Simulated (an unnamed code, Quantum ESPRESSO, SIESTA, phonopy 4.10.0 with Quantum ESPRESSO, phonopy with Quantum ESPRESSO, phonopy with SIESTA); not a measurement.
**Be2Ge (Fm-3m): phonons from several programs**

Wanted: supercells of Be2Ge (Fm-3m) of one size, with several sources of forces.

Program: Quantum ESPRESSO 7.5. Level of theory: DFT LDA, scalar-relativistic, plane waves, JTH PAW pseudopotentials (first level). Results are calculated unless marked as measured.

The structure was built from a prototype and need not be the compound's stable phase.

**1. Set-up**

It takes space group Fm-3m (No. 225, cubic). The conventional cell has a = 5.432 Å, b = 5.432 Å, c = 5.432 Å, α = 90.00°, β = 90.00°, γ = 90.00°. Nearest to Ge lie 8 Be at 2.35 Å. Nearest to Be lie 4 Ge at 2.35 Å. Farther neighbours are not listed.

**2. A first look**

A cheap run with smearing and empty bands tells whether the crystal has a gap, which sets the smearing width and the k meshes later on.

This step: DFT LDA, scalar-relativistic, plane waves, PAW; PAW set soft_1 (unnamed code).

File input.yaml:

```yaml
crystal:
  lattice:
    - [0.0, 2.71586, 2.71586]
    - [2.71586, 0.0, 2.71586]
    - [2.71586, 2.71586, 0.0]
  atoms:
    - { symbol: Ge, position: [0.0, 0.0, 0.0] }
    - { symbol: Be, position: [0.25, 0.25, 0.25] }
    - { symbol: Be, position: [0.75, 0.75, 0.75] }
kpoints:
  mp_grid: { grid: [6, 6, 6] }
hamiltonian:
  xc: lda
  pseudopotentials: { kind: paw, paw: { folder: soft_1 }, xc_functional: pbe }
scf:
  occupations: { method: gaussian, width: 0.1 }
output:
  forces: true
  stress: true
  eigenvalues: true
```

Command:

```console
$ dft run input.yaml --threads 8 --pin off --max-ram 17408MiB --backend cpu --events-out ev --progress --plain --runs-dir out
```

Numbers of over 12 decimals in the logs are rounded to 6 here.

The log of the run:

```text
Engine: dft, aarch64-unknown-linux-gnu
Pseudopotentials: kind: paw
Pseudopotential: Ge, paw, valence charge 14, recommended cutoff 420 eV (normal), soft_1/Ge.paw
Pseudopotential: Be, paw, valence charge 2, recommended cutoff 420 eV (normal), soft_1/Be.paw
Functional definition: SPW92
  exchange = slater_x
  correlation = pw_c
Crystal: 3 atoms, lattice volume = 40.064 Å³
Basis set: ecut = 420 eV, 749 PW (Γ)
Bands: 13, of which v1, the nominal top of the filled ones, is band 9 counted from 1 (8 counted from 0)
Symmetry: 48 space group operations
Space group: Fm-3m (ITA 225), of the structure as read, at distance tolerance 3.4e-5 Å
k-points: 16 of 216
Non-local potential: Ge, projectors of the file, l = 0: 2, l = 1: 2, l = 2: 3, l = 3: 1
Non-local potential: Be, projectors of the file, l = 0: 2, l = 1: 2, l = 2: 1
PAW form: soft (Blöchl's): semilocal exchange-correlation on the pseudo side does not see the compensation charge
[...]
E_core_change = 1.968901  (= ΣΔE_core)
  E_smearing   = -0.001733  (= −TS)
  E_closure    = -0.000000  (closes the sum)
  Σ components = -4391.456132   (vs F -4391.456132, Δ=0.00e0)
--- Forces (eV/Å), atoms counted from 1 ---
  atom   1  Ge     0.00000000    -0.00000000     0.00000000
  atom   2  Be    -0.00000000     0.00000000     0.00000000
  atom   3  Be    -0.00000000    -0.00000000     0.00000000
  max |Σ_I F_I| component: 1.85e-17 eV/Å
--- Stress (GPa, compression-positive) ---
       -7.747163      -0.000000       0.000000
       -0.000000      -7.747163       0.000000
        0.000000      -0.000000      -7.747163
  P = ⅓ Tr σ = -7.7472 GPa (-77.472 kbar)
--- Band table (eV; the first three rows and the last of 16) ---
  k-point 0: bands = [... 5 lower, -4.0918, 8.8720, 8.8721, 8.8721, 9.0971, 9.0971, 9.0971, 12.3229]
  k-point 1: bands = [... 5 lower, -3.7602, 5.6417, 7.7344, 7.7344, 10.2448, 10.2448, 10.3154, 13.6466]
  k-point 2: bands = [... 5 lower, -2.8382, 2.6096, 6.9975, 6.9975, 10.1995, 10.1995, 10.3192, 13.8788]
  k-point 15: bands = [... 5 lower, -1.1405, 2.3044, 3.4282, 3.5892, 10.1052, 10.6599, 13.4725, 15.0851]
[key lines of the parts left out:]
SCF converged after 7 iterations
Free energy (F): -4391.456132 eV
Fermi energy:    8.393780 eV
```

Wall time 0.32 s (8 threads of Arm Neoverse V1, shared host); peak memory 0.29 GiB.

Numbers from this step:

```
pressure          : -7.747 GPa
volume per atom   : 13.35 Å³
gap on the k-mesh : 0 eV
```

No gap opens on this mesh, so smearing is kept; the start stands at -7.7 GPa.

**3. The level's own cell, Quantum ESPRESSO LDA**

A level has its own equilibrium cell, which is sought here; levels that aren't relaxed below take the first one's cell. Plane waves with JTH PAW potentials: the basis doesn't move with the atoms and converges with the cutoff.

This step: DFT LDA, scalar-relativistic, plane waves, JTH PAW pseudopotentials (Quantum ESPRESSO 7.5).

File relax.py:

```python
import os
import numpy as np
from ase.io import read, write
from ase.calculators.espresso import Espresso, EspressoProfile
from ase.constraints import FixSymmetry
from ase.optimize import BFGS
from ase.filters import FrechetCellFilter

def calculator(label):
    return Espresso(profile=EspressoProfile(command='mpirun -n 8 pw.x -nk 8', pseudo_dir=os.path.abspath('pseudo')), directory=label,
                    pseudopotentials={'Ge': 'Ge.upf', 'Be': 'Be.upf'}, kpts=(14, 14, 14),
                    input_data=dict(ecutwfc=68.0, ecutrho=340.0, occupations='smearing', smearing='fd', degauss=0.00735, conv_thr=1e-10,
                                    mixing_beta=0.7, electron_maxstep=200, tprnfor=True, tstress=True))

atoms = read('POSCAR')
atoms.set_constraint(FixSymmetry(atoms, symprec=1e-3))
atoms.calc = calculator('relax')
opt = BFGS(FrechetCellFilter(atoms), trajectory='relax.traj')
if not opt.run(fmax=0.002, steps=80):
    raise RuntimeError('relaxation not converged')
print('cell', atoms.cell.cellpar().round(4), 'volume per atom', round(atoms.get_volume() / len(atoms), 4))
```

File POSCAR:

```
Ge Be
 1.0000000000000000
     0.0000000000000000    2.7158600000000002    2.7158600000000002
     2.7158600000000002    0.0000000000000000    2.7158600000000002
     2.7158600000000002    2.7158600000000002    0.0000000000000000
 Ge  Be 
   1   2
Direct
  0.0000000000000000  0.0000000000000000 -0.0000000000000000
  0.2500000000000000  0.2500000000000000  0.2500000000000000
  0.7500000000000001  0.7500000000000001  0.7500000000000001
```

Command:

```console
$ python relax.py
```

The log of the run:

```text
[clock times left out]
Step          Energy          fmax
BFGS:    0    -5008.749886        0.631805
BFGS:    1    -5008.765960        0.570195
BFGS:    2    -5008.831552        0.036014
BFGS:    3    -5008.832085        0.002112
BFGS:    4    -5008.832074        0.000966
cell [ 3.7299  3.7299  3.7299 60.     60.     60.    ] volume per atom 12.2312
```

The steps of the relaxation:

```tsv
step	energy less that of the first step (eV)	volume (Å³)
1	0.0000	40.06
2	-0.0161	39.70
3	-0.0817	36.52
4	-0.0822	36.70
5	-0.0822	36.69
```

```tsv
conventional cell, symmetrised	before	after	change
a (Å)	5.432	5.275	-2.9 %
b (Å)	5.432	5.275	-2.9 %
c (Å)	5.432	5.275	-2.9 %
volume (Å³/atom)	13.35	12.23	-8.4 %
```

The relaxed structure:

```xyz
3
Lattice="0.0000 2.6375 2.6375 2.6375 0.0000 2.6375 2.6375 2.6375 0.0000" Properties=species:S:1:pos:R:3 pbc="T T T"
Ge    0.0000    0.0000    0.0000
Be    1.3187    1.3187    1.3187
Be    3.9562    3.9562    3.9562
```

Worked out from the results:

```
volume per atom : 12.23 Å³
```

The cutoff is raised for this step, since the stress converges more slowly than the forces and a low one would shrink the cell.

**4. Forces on displaced supercells, Quantum ESPRESSO LDA (own cell)**

Moving one atom of a 2×2×2 supercell by 0.03 Å and reading all forces gives a row of force constants; symmetry keeps the number of cells small.

File forces.py:

```python
import os
import numpy as np
from ase.io import read, write
from ase.calculators.espresso import Espresso, EspressoProfile
from glob import glob

def calculator(label):
    return Espresso(profile=EspressoProfile(command='mpirun -n 8 pw.x -nk 8', pseudo_dir=os.path.abspath('pseudo')), directory=label,
                    pseudopotentials={'Ge': 'Ge.upf', 'Be': 'Be.upf'}, kpts=(6, 6, 6),
                    input_data=dict(ecutwfc=50.0, ecutrho=250.0, occupations='smearing', smearing='fd', degauss=0.00735, conv_thr=1e-10,
                                    mixing_beta=0.7, electron_maxstep=200, tprnfor=True, tstress=False))

forces = []
for name in sorted(glob('POSCAR-*')):
    atoms = read(name, format='vasp')
    atoms.calc = calculator(name.replace('POSCAR', 'disp'))
    forces.append(atoms.get_forces())
    print(name, 'energy', round(atoms.get_potential_energy(), 6), 'eV  largest force', round(float(abs(forces[-1]).max()), 5), 'eV/A', flush=True)
np.save('forces.npy', np.array(forces))
```

File POSCAR:

```
Ge Be
 1.0000000000000000
     0.0000000000000000    2.6374653999999995    2.6374654000000000
     2.6374654000000000    0.0000000000000000    2.6374654000000000
     2.6374654000000000    2.6374654000000000    0.0000000000000000
 Ge  Be 
   1   2
Direct
  0.0000000000000000  0.0000000000000000  0.0000000000000000
  0.2500000000000000  0.2500000000000000  0.2500000000000000
  0.7500000000000000  0.7500000000000000  0.7500000000000000
```

File displace.py:

```python
import phonopy
from phonopy.interface.calculator import read_crystal_structure, write_supercells_with_displacements

cell, info = read_crystal_structure('POSCAR', interface_mode='vasp')
ph = phonopy.Phonopy(cell, supercell_matrix=[2, 2, 2], primitive_matrix='P')
ph.generate_displacements(distance=0.03)
write_supercells_with_displacements('vasp', ph.supercell, ph.supercells_with_displacements)
ph.save('phonopy_disp.yaml')
print(len(ph.supercells_with_displacements), 'displaced supercells of', len(ph.supercell), 'atoms')
```

Command:

```console
$ python displace.py
$ python forces.py
```

The log of the run:

```text
POSCAR-001 energy -40070.439278 eV  largest force 0.23626 eV/A
POSCAR-002 energy -40070.441709 eV  largest force 0.12182 eV/A
```

The largest force components lie between 0.12 and 0.24 eV/Å. The forces are taken at 50 Ry, well under the cutoff of the relaxation, so they carry a larger basis error.

**5. Force constants by phonopy, Quantum ESPRESSO LDA (own cell)**

Forces over shifts give the constants, symmetry fills in the rest, and the drift of the forces is removed so that the acoustic modes vanish at Γ. Only wavevectors that fit the supercell are exact.

File phonons.py:

```python
import numpy as np
import phonopy

ph = phonopy.load('phonopy_disp.yaml', produce_fc=False, is_nac=False)
f = np.load('forces.npy')
ph.forces = f - f.mean(axis=1, keepdims=True)
ph.produce_force_constants()
ph.symmetrize_force_constants()
ph.run_mesh([2, 2, 2], is_gamma_center=True)
for q, w, x in zip(ph.mesh.qpoints, ph.mesh.weights, ph.mesh.frequencies):
    print('q', np.round(q, 4), 'weight', w, 'THz', np.round(x, 3))
ph.run_mesh([15, 15, 15], is_gamma_center=True)
ph.run_thermal_properties(temperatures=[100, 300], cutoff_frequency=0.05)
for t, F, S, C in zip(*ph.thermal_properties.thermal_properties):
    print(f'T {t:.0f} K  F {F:.3f} kJ/mol  S {S:.3f} J/K/mol  Cv {C:.3f} J/K/mol')
```

Command:

```console
$ python phonons.py
```

The log of the run:

```text
q [0. 0. 0.] weight 1 THz [-0.    -0.     0.    11.556 11.556 11.556 12.043 12.043 12.043]
q [-0.5  0.   0. ] weight 4 THz [-1.195 -1.195  6.301 11.994 11.994 12.649 12.649 13.341 16.257]
q [-0.5 -0.5  0. ] weight 3 THz [-1.807 -1.807  6.871 11.225 11.225 12.859 12.859 13.125 16.372]
T 100 K  F 16.360 kJ/mol  S 20.121 J/K/mol  Cv 22.142 J/K/mol
T 300 K  F 7.829 kJ/mol  S 63.996 J/K/mol  Cv 57.556 J/K/mol
```

Numbers from this step:

```yaml
share_of_modes_beyond_3i_cm_minus1_on_the_dense_interpolated_mesh: 0.0251
lowest_frequency_on_the_path: -60.26 cm⁻¹
highest_optical_zone_centre_mode_no_lo_to_term: 401.7 cm⁻¹
lowest_optical_zone_centre_mode: 385.5 cm⁻¹
lowest_mode_on_the_q_mesh_acoustic_ones_at_the_zone_centre_apart: -60.26 cm⁻¹
```

No LO-TO term; unit eigenvectors of the mass-weighted matrix. The modes at Γ (shares of kinetic energy by element, %):

```tsv
mode	frequency (cm⁻¹)	symmetry	Ge %	Be %
1	0.0	T1u	80	20
2	0.0	T1u	80	20
3	0.0	T1u	80	20
4	385.5	T2g	0	100
5	385.5	T2g	0	100
6	385.5	T2g	0	100
7	401.7	T1u	20	80
8	401.7	T1u	20	80
9	401.7	T1u	20	80
```

Displacements in mode 5 (385.5 cm⁻¹), the largest set to 1:
```
Ge1  0.00  0.00  0.00
Be2  0.02 -1.00 -0.87
Be3 -0.02  1.00  0.87
```

Displacements in mode 9 (401.7 cm⁻¹), the largest set to 1:
```
Ge1  0.02 -0.25 -0.09
Be2 -0.07  1.00  0.35
Be3 -0.07  1.00  0.35
```

Frequencies (cm⁻¹) at each irreducible wavevector; negative means imaginary. Frequencies by wavevector:

```tsv
q (fractions)	star	mode 1	mode 2	mode 3	mode 4	mode 5	mode 6	mode 7	mode 8	mode 9
0 0 0	1	0	0	0	385.5	385.5	385.5	401.7	401.7	401.7
-0.5 0 0	4	-39.86	-39.86	210.2	400.1	400.1	421.9	421.9	445	542.3
-0.5 -0.5 0	3	-60.26	-60.26	229.2	374.4	374.4	428.9	428.9	437.8	546.1
```

Phonopy, no LO-TO term. Phonon branches along the path, in cm⁻¹:

```tsv
point	branch 1	branch 2	branch 3	branch 4	branch 5	branch 6	branch 7	branch 8	branch 9
Γ	0	0	0	386	386	386	402	402	402
halfway	53	53	176	360	360	418	439	439	480
X	-60	-60	229	374	374	429	429	438	546
halfway	-54	57	218	373	388	431	434	437	538
U	-35	132	194	369	404	435	444	448	517
jump to K	-35	132	194	369	404	435	444	448	517
halfway	42	107	161	371	380	409	428	469	471
Γ	0	0	0	386	386	386	402	402	402
halfway	34	34	165	380	380	401	422	422	485
L	-40	-40	210	400	400	422	422	445	542
halfway	40	123	189	384	390	424	448	468	509
W	99	149	149	395	412	412	430	489	490
halfway	57	62	206	384	389	425	435	446	530
X	-60	-60	229	374	374	429	429	438	546
```

The phonon branches as a text plot (rows in cm⁻¹):

```
    533 |         ********                     ******        ****
    508 |       **        **                 **      **    **
    483 |      *            *****           *          *****
    458 |     *           ****  ***       **      *******   **
    432 |   ********************** **   **  ***********  ********
    407 |*******        *****   * ************  ****   ******
    382 |***       *******   *******************    ******  *****
    357 |   *******       ******
    331 |
    306 |
    281 |
    256 |
    230 |          *****                                       **
    205 |       ***     **                     *******       **
    180 |      *          ******             **       **    *
    154 |     *           ****  **         **           ****
    129 |    *           *    **  *       *           **   *
    104 |   *                   *  *     *           *    ***
     79 |  *            *        ** *   *              ***  **
     53 |   *****              **  *                *
     28 | **     *     *    ***  ****** *******    * **       *
      3 |*                           ***
    -22 |         *       **                   ** * *
    -48 |          *******                       ***           **
         Γ           X  U|K            Γ         L        W     X
```

The phonon density of states has structure finer than the step of the table below, so its rows give means over 25 cm⁻¹, whole bins alone (the curve runs from -69.1 to 572 cm⁻¹). Peaks (cm⁻¹: height): Be 378.2: 0.0594, 438.6: 0.0480, 507.2: 0.0214; Ge -20.8: 0.00559, 47.7: 0.0201, 112.2: 0.0109, 184.7: 0.0233, 434.6: 0.00884.

Phonopy on the run's constants, 19x19x19 mesh, Gaussian sigma 4.6 cm-1. Phonon density of states against wavenumber; means over each step; values in 1/cm⁻¹/cell:

```tsv
wavenumber (cm⁻¹)	Be	Ge
-50	4.8e-4	0.00172
-25	0.00122	0.00470
0	5.7e-4	0.00229
25	0.00237	0.00998
50	0.00382	0.0171
75	0.00193	0.00956
100	0.00155	0.00855
125	0.00150	0.00923
150	0.00103	0.00749
175	0.00192	0.0167
200	0.00120	0.0132
225	6.8e-5	0.00177
250	0	3.0e-6
275	0	0
300	0	0
325	0	0
350	0.00250	1.3e-5
375	0.0489	7.1e-4
400	0.0430	0.00197
425	0.0382	0.00667
450	0.0383	0.00548
475	0.0202	0.00218
500	0.0185	4.9e-4
525	0.0115	1.6e-4
550	0.00132	5.9e-6
```

The thermal lines of the log leave the imaginary modes out and are not taken as results.

The lowest mode on the 2×2×2 mesh, acoustic ones at Γ apart, is imaginary, 60i cm⁻¹.

**6. Displaced cells, SIESTA LDA TZP**

Strictly confined atomic orbitals (TZP) keep the basis small; forces then carry an error of the basis and a ripple from the real-space grid.

This step: DFT LDA, numerical atomic orbitals (TZP), PseudoDojo norm-conserving pseudopotentials converted to PSML (SIESTA 5.4.2).

File forces.py:

```python
import os
import numpy as np
from ase.io import read, write
from ase.units import Rydberg
from ase.calculators.siesta import Siesta
from ase.calculators.siesta.parameters import Species
from glob import glob

def calculator(label):
    return Siesta(label='siesta', directory=label, command='mpirun -n 8 siesta < PREFIX.fdf > PREFIX.out', xc='PW92', basis_set='TZP',
                  energy_shift=0.02 * Rydberg, mesh_cutoff=800 * Rydberg, spin='non-polarized', pseudo_path=os.path.abspath('pseudo'), symlink_pseudos=True,
                  species=[Species(symbol=e, basis_set='TZP', pseudopotential=e + '.psml') for e in ['Ge', 'Be']],
                  fdf_arguments={'kgrid.MonkhorstPack': ['6 0 0 0.0', '0 6 0 0.0', '0 0 6 0.0'], 'SCF.DM.Tolerance': 1e-6, 'MaxSCFIterations': 200, 'SCF.MustConverge': True,
                                 'ElectronicTemperature': '0.1 eV', 'SCF.Mixer.Weight': 0.2, 'SCF.Mixer.History': 8, 'Diag.ParallelOverK': True, 'PAO.Polarization.NonPerturbative': True,
                                 'Grid.CellSampling': ['0.5 0.5 0.0', '0.5 0.0 0.5', '0.0 0.5 0.5']})

forces = []
for name in sorted(glob('POSCAR-*')):
    atoms = read(name, format='vasp')
    atoms.calc = calculator(name.replace('POSCAR', 'disp'))
    forces.append(atoms.get_forces())
    print(name, 'energy', round(atoms.get_potential_energy(), 6), 'eV  largest force', round(float(abs(forces[-1]).max()), 5), 'eV/A', flush=True)
np.save('forces.npy', np.array(forces))
```

POSCAR is that of step 4.

displace.py is that of step 4.

Command:

```console
$ python displace.py
$ python forces.py
```

The log of the run:

```text
POSCAR-001 energy -25415.131468 eV  largest force 0.25903 eV/A
POSCAR-002 energy -25415.134435 eV  largest force 0.11872 eV/A
```

Worked out from the results:

- net force left over, by displaced cell: 1.40e-4, 2.50e-4 eV/Å

The largest force components lie between 0.12 and 0.26 eV/Å.

(Continued in part 2 of 2.)

[Host names and launcher messages were left out of these logs when they were recorded.]

[Logs are printed without paths, hosts, clocks, repeated set-up lines and the standing remarks that a program may print on its own settings, such as how far it seeks lower states.]

[Hosts, paths, dates, database ids (printed as entryN), source tags and the programs' standing remarks are cut or masked in the printed files.]
